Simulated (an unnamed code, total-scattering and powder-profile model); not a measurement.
## Mn₄Pb: what the settings do to G(r)

Space group I4/mmm (no. 139), a = 3.8982 Å, c = 9.8039 Å.

| site | atom | x | y | z |
| --- | --- | --- | --- | --- |
| 2a | Pb | 0 | 0 | 0 |
| 4d | Mn | 1/2 | 0 | 1/4 |
| 4e | Mn | 0 | 0 | 0.3819 |

A made-up structure: cell and coordinates come from a PBE relaxation of a made-up starting structure.

Simulated PDF in the usual small-box form: Gaussian pair peaks weighted by bi bj/⟨b⟩² (atomic numbers for X-rays), the baseline −4πρ₀r, resolution damping and a Fourier cut at Qmax. Base settings: X-ray weights (bi = Z), Uiso Pb 0.0054, Mn 0.008 Å², Qmax 24 Å⁻¹, Qdamp 0.045 Å⁻¹, Qbroad 0 Å⁻¹, δ₂ 0 Å², r up to 12.0 Å.

Maxima of clear prominence from the shortest distance on (24 at most), r in Å (G in Å⁻²): 2.33 (0.3), 3.05 (6.7), 3.88 (3.1), 4.54 (-1.2), 5.00 (2.7), 5.58 (7.2), 6.28 (4.0), 7.49 (1.1), 7.86 (7.1), 8.63 (3.1), 9.52 (1.4), 10.04 (4.5), 10.61 (2.9), 11.08 (3.5).

Change: Qmax to 16.

Maxima: 2.30 (0.2), 3.05 (6.6), 3.88 (2.9), 4.54 (-1.3), 5.01 (2.5), 5.55 (6.8), 6.26 (3.7), 7.43 (0.8), 7.86 (6.3), 8.60 (3.1), 9.53 (1.5), 10.04 (4.6), 10.61 (2.7), 11.09 (3.5). Against the base, the maximum nearest 2.33 Å goes from 0.3 to 0.2 Å⁻² (shells may merge or split there), the r.m.s. of G beyond 8.4 Å goes from 2.68 to 2.67, the largest change of G is +0.8 Å⁻², at 7.7 Å and the ripple well below the shortest distance goes from 0.01 to 0.13. Qmax sets the resolution: a lower cut widens all peaks alike and adds ripples of period 2π/Qmax.

Change: the radiation to neutrons.

Maxima: 2.34 (53.1), 3.92 (91.7), 4.54 (58.6), 5.62 (176.4), 6.96 (13.3), 7.87 (219.1), 8.78 (68.1), 9.67 (66.9), 10.41 (45.5), 11.11 (168.4), 11.68 (51.4). Against the base, the maximum nearest 2.33 Å goes from 0.3 to 53.1 Å⁻² (shells may merge or split there), the r.m.s. of G beyond 8.4 Å goes from 2.68 to 66.80, the largest change of G is +209.7 Å⁻², at 7.8 Å and the ripple well below the shortest distance goes from 0.01 to 0.12. Distances stay, weights change with bi bj. Mn scatters neutrons with a negative length, so pairs with the other elements lower G in the neutron run, where the deepest near point is -172.4 Å⁻² at 3.06 Å.

Change: Qdamp to 0.08.

Maxima: 2.33 (0.3), 3.05 (6.6), 3.88 (3.0), 4.54 (-1.1), 5.00 (2.6), 5.58 (6.7), 6.28 (3.6), 7.49 (0.9), 7.86 (6.2), 8.63 (2.7), 9.52 (1.1), 10.04 (3.6), 10.61 (2.3), 11.08 (2.7). Against the base, the maximum nearest 2.33 Å goes from 0.3 to 0.3 Å⁻² (shells may merge or split there), the r.m.s. of G beyond 8.4 Å goes from 2.68 to 2.14 and the largest change of G is +1.3 Å⁻², at 11.8 Å. Qdamp scales G by exp(−(Qdamp r)²/2), so it lowers the near peaks least.

Change: δ₂ to 3.

Maxima: 2.33 (1.3), 3.05 (7.8), 3.88 (3.5), 4.54 (-1.0), 5.00 (3.1), 5.58 (7.5), 6.28 (4.2), 7.49 (1.1), 7.86 (7.3), 8.63 (3.2), 9.52 (1.5), 10.04 (4.6), 10.61 (3.0), 11.08 (3.5). Against the base, the maximum nearest 2.33 Å goes from 0.3 to 1.3 Å⁻² (shells may merge or split there), the r.m.s. of G beyond 8.4 Å goes from 2.68 to 2.71 and the largest change of G is +1.1 Å⁻², at 3.0 Å. δ₂ narrows mostly the nearest peaks, as correlated motion does.

**Question.** One more setting was changed from the base, and the maxima became 2.16 (0.3), 3.01 (4.9), 3.90 (1.8), 5.52 (3.6), 6.38 (1.4), 7.75 (2.9), 8.57 (1.9), 9.75 (1.9), 11.15 (2.3). Which, and how?

Against the base, the maximum nearest 2.33 Å goes from 0.3 to 0.3 Å⁻² (shells may merge or split there), the r.m.s. of G beyond 8.4 Å goes from 2.68 to 2.29, the largest change of G is -4.3 Å⁻², at 7.8 Å and the ripple well below the shortest distance goes from 0.01 to 0.60. The change: Qmax to 8. Qmax sets the resolution: a lower cut widens all peaks alike and adds ripples of period 2π/Qmax.

Measured cost of a run of the study that this comes from (unnamed code, cell relaxation, PBE, spin-polarised, Mn4Pb, 5 atoms, k-mesh 9×9×9, cutoff 420 eV): 60 s on 4 threads of Intel Xeon 6975P-C (Granite Rapids), shared host.

[A formula made up here can match a known compound.]
